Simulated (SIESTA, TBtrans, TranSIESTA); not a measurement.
# Green-function transport: K chain with one Li atom in line, part 2 of 3

How does K chain with one Li atom in line carry current as the voltage rises? The current runs along the third cell vector; the first and last atoms are layers of the leads.

SIESTA 5.4.2, TranSIESTA 5.4.2 and TBtrans 5.4.2; PBE, numerical atomic orbitals (SZP), PseudoDojo norm-conserving files converted to PSML; Green functions with half-infinite leads (the session's first sound run).

So far, transmission at the Fermi level: step 4 (transmission at zero bias) 0.925; step 6 (bias 0.25 V) 0.916. Also open channels of the lead: step 4 1.000.

### Step 8. Transmission and current under bias, bias 0.5 V

This step: PBE, numerical atomic orbitals (SZP), PseudoDojo norm-conserving files converted to PSML; open system by non-equilibrium Green functions (TBtrans 5.4.2).

Input file TBT.fdf:

```
TS.Voltage 0.5 eV
%block TBT.k
  1 0 0 0.0
  0 1 0 0.0
  0 0 1 0.0
%endblock TBT.k
%block TBT.Contour.line
  from -2.0125 eV to 2.0125 eV
  delta 0.025 eV
  method mid-rule
%endblock TBT.Contour.line
TBT.T.Bulk true
TBT.DOS.Gf true
TBT.T.Eig 3
TBT.Elecs.Eta 0.0001 eV
TBT.DOS.A true
TBT.Current.Orb true
%include DEV.fdf
```

The run is started by

```
OMP_NUM_THREADS=1 mpirun -n 4 tbtrans TBT.fdf > main.tbt0.5.out
```

It took 0.64 s on 4 MPI ranks of Arm Neoverse V2, shared host; peak memory 0.2 GiB.

One spin; bias 0.5 V; set to 0 where a lead has no channel. Transmission against energy, zero at the mean Fermi level:

energy (eV), transmission and a bar:
```
   -2.000       0.00 
   -1.800       0.00 
   -1.600       0.00 
   -1.400       0.00 
   -1.200       0.00 
   -1.000       0.00 
   -0.800       0.00 
   -0.600       0.00 
   -0.400       0.00 
   -0.200       0.85 ################
    0.000       0.88 ################
    0.200       0.93 #################
    0.400       0.98 ##################
    0.600       1.00 ##################
    0.800       1.00 ###################
    0.825       1.00 ###################
    1.000       1.00 ##################
    1.200       1.00 ##################
    1.400       0.00 
    1.600       0.00 
    1.800       1.62 ##############################
    2.000       0.91 #################
```

The current is 34.2 μA for both spins, so I/V is 0.884 G0. TBtrans prints one spin, half of that.

### Step 9. The open system under bias, bias 0.75 V

This step: PBE, numerical atomic orbitals (SZP), PseudoDojo norm-conserving files converted to PSML; open system by non-equilibrium Green functions (TranSIESTA 5.4.2).

The bias moves on to 0.75 V from the last converged density.

Input file DEV.fdf:

```
SystemLabel DEV
NumberOfAtoms 9
NumberOfSpecies 2
%block ChemicalSpeciesLabel
  1 19 K
  2 3 Li
%endblock ChemicalSpeciesLabel
LatticeConstant 1.0 Ang
%block LatticeVectors
  9.000000 0.000000 0.000000
  0.000000 9.000000 0.000000
  0.000000 0.000000 35.721200
%endblock LatticeVectors
AtomicCoordinatesFormat Ang
%block AtomicCoordinatesAndAtomicSpecies
  4.500000 4.500000 2.050000 1
  4.500000 4.500000 6.150000 1
  4.500000 4.500000 10.250000 1
  4.500000 4.500000 14.350000 1
  4.500000 4.500000 17.860600 2
  4.500000 4.500000 21.371200 1
  4.500000 4.500000 25.471200 1
  4.500000 4.500000 29.571200 1
  4.500000 4.500000 33.671200 1
%endblock AtomicCoordinatesAndAtomicSpecies
XC.Functional GGA
XC.Authors PBE
PAO.BasisSize SZP
PAO.EnergyShift 0.01 Ry
PAO.SplitNorm 0.15
Mesh.Cutoff 300 Ry
ElectronicTemperature 300 K
Spin non-polarized
MaxSCFIterations 120
SCF.MustConverge true
SCF.DM.Tolerance 0.002
SCF.H.Tolerance 0.03 eV
TS.SCF.DM.Tolerance 0.0001
TS.SCF.H.Tolerance 3.675e-04 Ry
SCF.Mixer.Method Pulay
SCF.Mixer.Weight 0.1
SCF.Mixer.History 4
WriteMullikenPop 1
PAO.Polarization.NonPerturbative true
%block kgrid.MonkhorstPack
  1 0 0 0.0
  0 1 0 0.0
  0 0 5 0.0
%endblock kgrid.MonkhorstPack
%block TS.Elecs
  Left
  Right
%endblock TS.Elecs
%block TS.Elec.Left
  HS ELEC.TSHS
  DM-init bulk
  chemical-potential Left
  semi-inf-direction -A3
  electrode-position 1
  bulk true
  Eta 0.0001 eV
  Out-of-core true
  tbt.Out-of-core false
%endblock TS.Elec.Left
%block TS.Elec.Right
  HS ELEC.TSHS
  DM-init bulk
  chemical-potential Right
  semi-inf-direction +A3
  electrode-position end -1
  bulk true
  Eta 0.0001 eV
  Out-of-core true
  tbt.Out-of-core false
%endblock TS.Elec.Right
%block TS.ChemPots
  Left
  Right
%endblock TS.ChemPots
%block TS.ChemPot.Left
  mu V/2
  contour.eq
    begin
      C-Left
      T-Left
    end
%endblock TS.ChemPot.Left
%block TS.Contour.C-Left
  part circle
  from -70.0 eV + V/2 to -10 kT + V/2
  points 40
  method g-legendre
%endblock TS.Contour.C-Left
%block TS.Contour.T-Left
  part tail
  from prev to inf
  points 10
  method g-fermi
%endblock TS.Contour.T-Left
%block TS.ChemPot.Right
  mu -V/2
  contour.eq
    begin
      C-Right
      T-Right
    end
%endblock TS.ChemPot.Right
%block TS.Contour.C-Right
  part circle
  from -70.0 eV - V/2 to -10 kT - V/2
  points 40
  method g-legendre
%endblock TS.Contour.C-Right
%block TS.Contour.T-Right
  part tail
  from prev to inf
  points 10
  method g-fermi
%endblock TS.Contour.T-Right
TS.Elecs.Neglect.Principal true
TS.Contours.Eq.Pole 2.5 eV
%block TS.Contours.nEq
  neq
%endblock TS.Contours.nEq
%block TS.Contour.nEq.neq
  part line
  from -|V|/2 - 5 kT to |V|/2 + 5 kT
  delta 0.02 eV
  method mid-rule
%endblock TS.Contour.nEq.neq
SaveElectrostaticPotential true
DM.UseSaveDM true
SolutionMethod transiesta
TS.Voltage 0.75 eV
TS.SCF.dQ.Converge false
TS.Contours.nEq.Eta 0.005 eV
```

The run is started by

```
OMP_NUM_THREADS=1 mpirun -n 4 siesta DEV.fdf > main.scf0.75.out
```

Wall time 21 s (4 MPI ranks); peak memory 1.2 GiB.

Electrostatic, mean over the points within 1.5 Å of the atoms' projections. Potential energy less that at 0 V, bias 0.75 V against z:

```
z (Å)  potential energy less that at 0 V, bias 0.75 V (eV)
    0                                                0.374
    1                                                0.341
    2                                                0.303
    3                                                0.259
    4                                                0.210
    5                                                0.158
    6                                                0.125
    7                                               0.0484
    8                                               -0.176
    9                                               -0.230
   10                                               -0.166
   11                                              -0.0759
   12                                               0.0161
   13                                               0.0507
   14                                             -0.00898
   15                                               -0.113
   16                                               -0.207
   17                                               -0.228
   18                                               -0.153
   19                                              -0.0439
   20                                              -0.0374
   21                                               -0.100
   22                                               -0.180
   23                                               -0.250
   24                                               -0.277
   25                                               -0.273
   26                                               -0.286
   27                                               -0.319
   28                                               -0.352
   29                                               -0.358
   30                                               -0.324
   31                                               -0.309
   32                                               -0.309
   33                                               -0.318
   34                                               -0.334
   35                                               -0.357
```

The open region is not held to a fixed charge; it ends 0.086 electron under neutrality, which can shift levels. Over a third of the bias falls in the electrode layers or within 2 Å of them; a longer scattering region was not tried.

### Step 10. Transmission and current under bias, bias 0.75 V

This step: PBE, numerical atomic orbitals (SZP), PseudoDojo norm-conserving files converted to PSML; open system by non-equilibrium Green functions (TBtrans 5.4.2).

Changes to TBT.fdf since step 8:

```diff
@@ -1,2 +1,2 @@
-TS.Voltage 0.5 eV
+TS.Voltage 0.75 eV
 %block TBT.k
```

The run is started by

```
OMP_NUM_THREADS=1 mpirun -n 4 tbtrans TBT.fdf > main.tbt0.75.out
```

Run time: 0.64 s. Hardware: 4 MPI ranks; peak memory 0.2 GiB.

One spin; bias 0.75 V; set to 0 where a lead has no channel. Table of transmission by energy, zero at the mean Fermi level:

```
energy (eV)  transmission
     -2.000             0
     -1.800             0
     -1.600             0
     -1.400             0
     -1.200             0
     -1.000             0
     -0.800             0
     -0.600             0
     -0.400             0
     -0.200         0.526
      0.000         0.763
      0.200         0.937
      0.400         0.999
      0.600         0.993
      0.800         0.997
      0.900         1.000
      1.000         0.997
      1.200         0.955
      1.400        3.7e-4
      1.600        1.9e-4
      1.800         0.221
      1.975         0.527
      2.000         0.486
```

The current is 38.8 μA for both spins, so I/V is 0.668 G0. TBtrans prints one spin, half of that.

### Step 11. Self-consistent junction under bias, bias 1 V

This step: PBE, numerical atomic orbitals (SZP), PseudoDojo norm-conserving files converted to PSML; open system by non-equilibrium Green functions (TranSIESTA 5.4.2).

The bias moves on to 1 V from the last converged density.

Changes to DEV.fdf since step 9:

```diff
@@ -133,3 +133,3 @@
 SolutionMethod transiesta
-TS.Voltage 0.75 eV
+TS.Voltage 1.0 eV
 TS.SCF.dQ.Converge false
```

The run is started by

```
OMP_NUM_THREADS=1 mpirun -n 4 siesta DEV.fdf > main.scf1.out
```

The job ended after 18 s (4 MPI ranks; peak memory 1.2 GiB).

Electrostatic, mean over the points within 1.5 Å of the atoms' projections. Potential energy less that at 0 V, bias 1 V against z:

z (Å), potential energy less that at 0 V, bias 1 V (eV) and a bar from the least value:
```
        0      0.499 ##############################
        1      0.449 ############################
        2      0.389 ###########################
        3      0.321 #########################
        4      0.244 ######################
        5      0.163 ####################
        6      0.110 ##################
        7     -0.009 ###############
        8     -0.356 ####
        9     -0.476 #
       10     -0.416 ##
       11     -0.311 ######
       12     -0.175 ##########
       13     -0.079 #############
       14     -0.104 ############
       15     -0.196 #########
       16     -0.303 ######
       17     -0.368 ####
       18     -0.323 #####
       19     -0.179 ##########
       20     -0.148 ###########
       21     -0.208 #########
       22     -0.294 ######
       23     -0.376 ####
       24     -0.415 ##
       25     -0.416 ##
       26     -0.435 ##
       27     -0.474 #
       28     -0.497 
       29     -0.484 
       30     -0.434 ##
       31     -0.409 ###
       32     -0.406 ###
       33     -0.417 ##
       34     -0.440 ##
       35     -0.473 #
```

The open region is not held to a fixed charge; it ends 0.15 electron under neutrality, which is much: levels can be shifted. Over a third of the bias falls in the electrode layers or within 2 Å of them; a longer scattering region was not tried.

### Step 12. Transmission and current under bias, bias 1 V

This step: PBE, numerical atomic orbitals (SZP), PseudoDojo norm-conserving files converted to PSML; open system by non-equilibrium Green functions (TBtrans 5.4.2).

Changes to TBT.fdf since step 10:

```diff
@@ -1,2 +1,2 @@
-TS.Voltage 0.75 eV
+TS.Voltage 1.0 eV
 %block TBT.k
```

The run is started by

```
OMP_NUM_THREADS=1 mpirun -n 4 tbtrans TBT.fdf > main.tbt1.out
```

The job ended after 0.64 s (4 MPI ranks; peak memory 0.2 GiB).

One spin; bias 1 V; set to 0 where a lead has no channel. Table of transmission by energy, zero at the mean Fermi level:

energy (eV), transmission and a bar:
```
   -2.000      0.000 
   -1.900      0.000 
   -1.800      0.000 
   -1.700      0.000 
   -1.600      0.000 
   -1.500      0.000 
   -1.400      0.000 
   -1.300      0.000 
   -1.200      0.000 
   -1.100      0.000 
   -1.000      0.000 
   -0.900      0.000 
   -0.800      0.000 
   -0.700      0.000 
   -0.600      0.000 
   -0.500      0.000 
   -0.400      0.000 
   -0.300      0.000 
   -0.200      0.000 
   -0.100      0.454 ##############
    0.000      0.741 ######################
    0.100      0.905 ###########################
    0.200      0.975 #############################
    0.300      0.984 ##############################
    0.400      0.974 #############################
    0.500      0.971 #############################
    0.600      0.980 ##############################
    0.700      0.991 ##############################
    0.775      0.994 ##############################
    0.800      0.994 ##############################
    0.900      0.984 ##############################
    1.000      0.973 #############################
    1.100      0.826 #########################
    1.200      0.001 
    1.300      0.000 
    1.400      0.000 
    1.500      0.000 
    1.600      0.135 ####
    1.700      0.233 #######
    1.800      0.255 ########
    1.825      0.257 ########
    1.900      0.251 ########
    2.000      0.216 #######
```

The current is 42.3 μA for both spins, so I/V is 0.546 G0. TBtrans prints one spin, half of that.

### Step 13. Self-consistent junction under bias, bias 1.25 V

This step: PBE, numerical atomic orbitals (SZP), PseudoDojo norm-conserving files converted to PSML; open system by non-equilibrium Green functions (TranSIESTA 5.4.2).

The bias moves on to 1.25 V from the last converged density.

Changes to DEV.fdf since step 11:

```diff
@@ -133,3 +133,3 @@
 SolutionMethod transiesta
-TS.Voltage 1.0 eV
+TS.Voltage 1.25 eV
 TS.SCF.dQ.Converge false
```

The run is started by

```
OMP_NUM_THREADS=1 mpirun -n 4 siesta DEV.fdf > main.scf1.25.out
```

Wall time 19 s (4 MPI ranks); peak memory 1.2 GiB.

Electrostatic, mean over the points within 1.5 Å of the atoms' projections. Potential energy less that at 0 V, bias 1.25 V against z:

z (Å), potential energy less that at 0 V, bias 1.25 V (eV) and a bar from the least value:
```
        0      0.624 ##############################
        1      0.557 ############################
        2      0.477 ###########################
        3      0.385 ########################
        4      0.280 ######################
        5      0.169 ###################
        6      0.093 ##################
        7     -0.070 ##############
        8     -0.515 ####
        9     -0.669 
       10     -0.603 ##
       11     -0.494 ####
       12     -0.360 #######
       13     -0.255 ##########
       14     -0.251 ##########
       15     -0.309 ########
       16     -0.388 #######
       17     -0.470 #####
       18     -0.475 ####
       19     -0.332 ########
       20     -0.285 #########
       21     -0.334 ########
       22     -0.414 ######
       23     -0.499 ####
       24     -0.550 ###
       25     -0.559 ###
       26     -0.583 ##
       27     -0.620 #
       28     -0.631 #
       29     -0.605 #
       30     -0.540 ###
       31     -0.508 ####
       32     -0.502 ####
       33     -0.516 ####
       34     -0.545 ###
       35     -0.589 ##
```

The open region is not held to a fixed charge; it ends 0.20 electron under neutrality, which is much: levels can be shifted. Over a third of the bias falls in the electrode layers or within 2 Å of them; a longer scattering region was not tried.

### Step 14. Transmission and current under bias, bias 1.25 V

This step: PBE, numerical atomic orbitals (SZP), PseudoDojo norm-conserving files converted to PSML; open system by non-equilibrium Green functions (TBtrans 5.4.2).

Changes to TBT.fdf since step 12:

```diff
@@ -1,2 +1,2 @@
-TS.Voltage 1.0 eV
+TS.Voltage 1.25 eV
 %block TBT.k
```

The run is started by

```
OMP_NUM_THREADS=1 mpirun -n 4 tbtrans TBT.fdf > main.tbt1.25.out
```

Run time: 0.64 s. Hardware: 4 MPI ranks; peak memory 0.2 GiB.

One spin; bias 1.25 V; set to 0 where a lead has no channel. Transmission against energy, zero at the mean Fermi level:

energy (eV), transmission and a bar:
```
   -2.000      0.000 
   -1.800      0.000 
   -1.600      0.000 
   -1.400      0.000 
   -1.200      0.000 
   -1.000      0.000 
   -0.800      0.000 
   -0.600      0.000 
   -0.400      0.000 
   -0.200      0.000 
    0.000      0.547 #################
    0.200      0.903 ############################
    0.400      0.925 ############################
    0.600      0.975 ##############################
    0.650      0.978 ##############################
    0.800      0.959 #############################
    1.000      0.007 
    1.200      0.000 
    1.400      0.000 
    1.600      0.236 #######
    1.800      0.277 #########
    2.000      0.266 ########
```

The current is 44.0 μA for both spins, so I/V is 0.455 G0. TBtrans prints one spin, half of that.

### Step 15. The open system under bias, bias 1.5 V

This step: PBE, numerical atomic orbitals (SZP), PseudoDojo norm-conserving files converted to PSML; open system by non-equilibrium Green functions (TranSIESTA 5.4.2).

The bias moves on to 1.5 V from the last converged density.

Changes to DEV.fdf since step 13:

```diff
@@ -133,3 +133,3 @@
 SolutionMethod transiesta
-TS.Voltage 1.25 eV
+TS.Voltage 1.5 eV
 TS.SCF.dQ.Converge false
```

The run is started by

```
OMP_NUM_THREADS=1 mpirun -n 4 siesta DEV.fdf > main.scf1.5.out
```

The job ended after 18 s (4 MPI ranks; peak memory 1.2 GiB).

Electrostatic, mean over the points within 1.5 Å of the atoms' projections. Potential energy less that at 0 V, bias 1.5 V against z:

```
z (Å)  potential energy less that at 0 V, bias 1.5 V (eV)
    0                                               0.749
    2                                               0.563
    4                                               0.312
    6                                              0.0672
    8                                              -0.691
   10                                              -0.785
   12                                              -0.496
   14                                              -0.412
   16                                              -0.517
   18                                              -0.619
   20                                              -0.448
   22                                              -0.545
   24                                              -0.682
   26                                              -0.741
   28                                              -0.751
   30                                              -0.642
   32                                              -0.596
   34                                              -0.649
```

The open region is not held to a fixed charge; it ends 0.26 electron under neutrality, which is much: levels can be shifted. The potential overshoots the leads' levels inside the junction.

### Step 16. Comparing the runs

The runs compared:

```
bias (V)  excess charge of the open region (e)
    0.25                              -0.00332
     0.5                               -0.0207
    0.75                               -0.0862
       1                                -0.147
    1.25                                -0.203
     1.5                                -0.261
```

(Part 2 of 3 ends here.)

[Logs are printed without paths, hosts, clocks, repeated set-up lines and the standing remarks that a program may print on its own settings, such as how far it seeks lower states.]

[Hosts, paths, dates, database ids (printed as entryN), source tags and the programs' standing remarks are cut or masked in the printed files.]
